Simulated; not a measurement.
# Ionisation potential and electron affinity of Te2Pd (1T monolayer), part 2 of 2

Aim: where the band edges of Te2Pd (1T monolayer) lie below the vacuum, level by level.

Density functionals and G0W0, plane waves, PAW, Coulomb interaction cut off across the vacuum. Known limits of the many-body steps: not at the basis limit; coarse mesh for a sheet; no spin polarisation; d states lean on the start; no spin-orbit coupling.

So far. Step 4 (PBE0, 3×3×1 mesh): The gap stands +0.77 eV against PBEsol. Step 5 (G0W0@PBEsol, 110 bands, 6×6×1 mesh): The gap on the mesh goes from 0.47 eV to 0.61 eV, a correction of +0.14 eV. Between the two edge states, bare exchange in place of the xc potential would open the gap by 3.17 eV, and correlation takes back 3.03 eV. The start differs from the 0.25 eV found before because this mesh misses an edge.

## (6) G0W0@PBEsol, 266 bands, 6×6×1 mesh

Level of this step: G0W0 on PBEsol, plane waves, PAW.

Bands and screening cutoff are moved together, since each hides the error of the other.

input.yaml

```yaml
crystal:
  lattice:
    - [3.9710432562, 0.0, 0.0]
    - [-1.9855216281, 3.4390243394, 0.0]
    - [0.0, 0.0, 28.6]
  atoms:
    - { symbol: Pd, position: [0.0, 0.0, 0.5] }
    - { symbol: Te, position: [0.3333333333, 0.6666666667, 0.5475690904] }
    - { symbol: Te, position: [0.6666666667, 0.3333333333, 0.4524309096] }
  periodic: [true, true, false]
kpoints:
  mp_grid: { grid: [6, 6, 1] }
hamiltonian:
  xc: pbesol
scf:
  occupations: { method: fixed }
gw:
  n_empty_bands: 241
  ecut_chi: 42.0
  qp_bands: [v2, c2]
  qp_kpoints: band_edges
  screening: { model: contour_deformation }
```

Started as:

```console
$ dft run input.yaml --threads 4 --pin off --max-ram 13824MiB --backend cpu --events-out ev --progress --plain --runs-dir out
```

Numbers of over 12 decimals in the logs are rounded to 6 here.

What it wrote:

```text
[...]
Crystal: 3 atoms, lattice volume = 390.576 Å³
Basis set: ecut = 420 eV, 7715 PW (Γ)
Bands: 30, of which v1, the nominal top of the filled ones, is band 25 counted from 1 (24 counted from 0)
Symmetry: 12 space group operations
[...]
k-points: 7 of 36
[...]
5    26     -4.0767   -14.6188    -2.3130   -17.4406  0.6507    -3.5385    -3.5678  root ?
[...]
6    24     -6.7515   -24.4460     3.7318   -20.8973  0.6166    -6.5731    -6.5684  root
     6    25     -6.7515   -24.4460     3.7318   -20.8973  0.6166    -6.5731    -6.5684  root
     6    26     -4.0554   -14.2011    -2.5076   -17.2229  0.6455    -3.5152    -3.5412  root
     6    27     -4.0554   -14.2011    -2.5076   -17.2229  0.6455    -3.5152    -3.5412  root
[key lines of the parts left out:]
SCF converged after 7 iterations
Free energy (F): -20710.284094 eV
Fermi energy:    -4.634955 eV
```

Elapsed: 56 s, on 4 threads of Arm Neoverse V1, shared host; peak memory 1.7 GiB.

This step gave:

- bands summed: 266
- plane waves in the screening matrix: 235
- G0W0 gap on the mesh: 0.7945 eV
- k of the valence top: 0, 0, 0
- k of the conduction bottom: 0, 0.1667, 0
- starting gap on the mesh: 0.4718 eV
- least direct G0W0 gap on the computed points: 1.247 eV

Against the run with 6×6×1 mesh, 85 empty bands, screening to 21 eV, the gap moves by +0.18 eV.

## (7) G0W0@PBEsol, 544 bands, 6×6×1 mesh

Changes to input.yaml since step 6:

```diff
@@ -16,5 +16,6 @@
   occupations: { method: fixed }
+  convergence: { dr2_threshold: 1.0e-10 }
 gw:
-  n_empty_bands: 241
-  ecut_chi: 42.0
+  n_empty_bands: 519
+  ecut_chi: 70.0
   qp_bands: [v2, c2]
```

What it wrote:

```text
[...]
Crystal: 3 atoms, lattice volume = 390.576 Å³
Basis set: ecut = 420 eV, 7715 PW (Γ)
Bands: 30, of which v1, the nominal top of the filled ones, is band 25 counted from 1 (24 counted from 0)
Symmetry: 12 space group operations
[...]
k-points: 7 of 36
[...]
4    27     -3.7536   -14.6702    -2.6517   -17.6341  0.6349    -3.4303    -3.4413  root ?
[...]
6    24     -6.7510   -24.4463     3.5418   -20.8976  0.6139    -6.7580    -6.7580  root
     6    25     -6.7510   -24.4463     3.5418   -20.8976  0.6139    -6.7580    -6.7580  root
     6    26     -4.0550   -14.2012    -2.7128   -17.2230  0.6413    -3.7342    -3.7459  root
     6    27     -4.0550   -14.2012    -2.7128   -17.2230  0.6413    -3.7342    -3.7459  root
[key lines of the parts left out:]
SCF converged after 10 iterations
Free energy (F): -20710.284094 eV
Fermi energy:    -4.634485 eV
```

Elapsed: 3.7 min, on 4 threads; peak memory 3.6 GiB.

Numbers from this step:

| Quantity | Value |
| --- | --- |
| bands summed | 544 |
| plane waves in the screening matrix | 537 |
| G0W0 gap on the mesh | 0.8750 eV |
| k of the valence top | 0, 0, 0 |
| k of the conduction bottom | 0, 0.1667, 0 |
| starting gap on the mesh | 0.4718 eV |
| least direct G0W0 gap on the computed points | 1.276 eV |

Against the run with 6×6×1 mesh, 241 empty bands, screening to 42 eV, the gap moves by +0.08 eV.

## (8) G0W0@PBEsol, 979 bands, 6×6×1 mesh

Changes to input.yaml since step 7:

```diff
@@ -16,6 +16,5 @@
   occupations: { method: fixed }
-  convergence: { dr2_threshold: 1.0e-10 }
 gw:
-  n_empty_bands: 519
-  ecut_chi: 70.0
+  n_empty_bands: 954
+  ecut_chi: 105.0
   qp_bands: [v2, c2]
```

What it wrote:

```text
[...]
Crystal: 3 atoms, lattice volume = 390.576 Å³
Basis set: ecut = 420 eV, 7715 PW (Γ)
Bands: 30, of which v1, the nominal top of the filled ones, is band 25 counted from 1 (24 counted from 0)
Symmetry: 12 space group operations
[...]
k-points: 7 of 36
[...]
1    27     -3.0586   -15.3562    -3.1026   -18.6410  0.6274    -2.8747    -2.8764  root
[...]
6    24     -6.7515   -24.4460     3.4120   -20.8973  0.6131    -6.8904    -6.8882  root
     6    25     -6.7515   -24.4460     3.4120   -20.8973  0.6131    -6.8904    -6.8882  root
     6    26     -4.0554   -14.2011    -2.8424   -17.2229  0.6398    -3.8727    -3.8760  root
     6    27     -4.0554   -14.2011    -2.8424   -17.2229  0.6398    -3.8727    -3.8760  root
[key lines of the parts left out:]
SCF converged after 7 iterations
Free energy (F): -20710.284094 eV
Fermi energy:    -4.634955 eV
```

It took 14 min on 4 threads; peak memory 7.6 GiB; 57 min of CPU time.

Numbers from this step:

```
bands summed                                 : 979
plane waves in the screening matrix          : 989
G0W0 gap on the mesh                         : 0.9082 eV
k of the valence top                         : 0, 0, 0
k of the conduction bottom                   : 0, 0.1667, 0
starting gap on the mesh                     : 0.4718 eV
least direct G0W0 gap on the computed points : 1.273 eV
```

Against the run with 6×6×1 mesh, 519 empty bands, screening to 70 eV, the gap moves by +0.03 eV.

## (9) Edges on one scale

Energies in eV below the vacuum level of the top face. Times are wall times on 4 threads of Arm Neoverse V1, shared host, good to a factor of about two.

```csv
level,mesh,ionisation potential,electron affinity,difference,time
PBEsol,6×6×1,4.63,4.38,0.25,3.7 s
HSE06,3×3×1,4.71,4.14,0.57,41 s
PBE0,3×3×1,5.04,4.01,1.03,43 s
"G0W0@PBEsol, 110 bands",6×6×1,4.10,3.48,0.61,21 s
"G0W0@PBEsol, 266 bands",6×6×1,4.41,3.62,0.79,56 s
"G0W0@PBEsol, 544 bands",6×6×1,4.70,3.82,0.87,3.7 min
"G0W0@PBEsol, 979 bands",6×6×1,4.87,3.96,0.91,14 min
```

## (10) Outcome

```yaml
pbesol: IP 4.63 eV, EA 4.38 eV
hse06: IP 4.71 eV, EA 4.14 eV
pbe0: IP 5.04 eV, EA 4.01 eV
g0w0_pbesol_979_bands_short_of_the_band_limit: IP 4.87 eV, EA 3.96 eV
estimated_g0w0_limit: IP 5.09 eV, EA 4.14 eV
known_limits: not at the basis limit; coarse mesh for a sheet; no spin polarisation; d states lean on the start; no spin-orbit coupling
```

In words: From 110 to 979 bands the ionisation potential grows by +0.78 eV while the gap changes by +0.30 eV. A line in one over the bands estimates limits of 5.09 eV and 4.14 eV; the pair below gives 4.97 eV for the first, so the estimate is still climbing and is likely low. The 6×6×1 mesh misses a band edge: over a band path and the mesh of a run apart the PBEsol gap is 0.25 eV, so the G0W0 gap over the zone may lie about 0.22 eV below its value on the mesh. Absolute G0W0 levels, the valence edge above all, usually converge more slowly with bands than the gap, and all values hold for this one mesh. The mesh in the plane is coarse for a sheet; gap and any exciton binding can still move on denser ones. The runs have no spin polarisation. For a closed low-spin shell that is the natural state; where a d or f shell is open it is a constraint, and the gap is then not the crystal's own. With d states at the gap, one-shot GW leans hard on its start. The many-body steps are scalar-relativistic: spin-orbit coupling is not in them.

[Paths, hosts, dates, memory and timing lines, banners, echoed tables and standing remarks are left out of the program output.]

[Logs are printed without paths, hosts, clocks, repeated set-up lines and the standing remarks that a program may print on its own settings, such as how far it seeks lower states.]

[Runs of the session that timed out or met a known fault of the program may be left out.]

[Cells called generated may have been cut or substituted from an entry of the Crystallography Open Database or the Materials Project.]

[Hosts, paths, dates, database ids (printed as entryN), source tags and the programs' standing remarks are cut or masked in the printed files.]
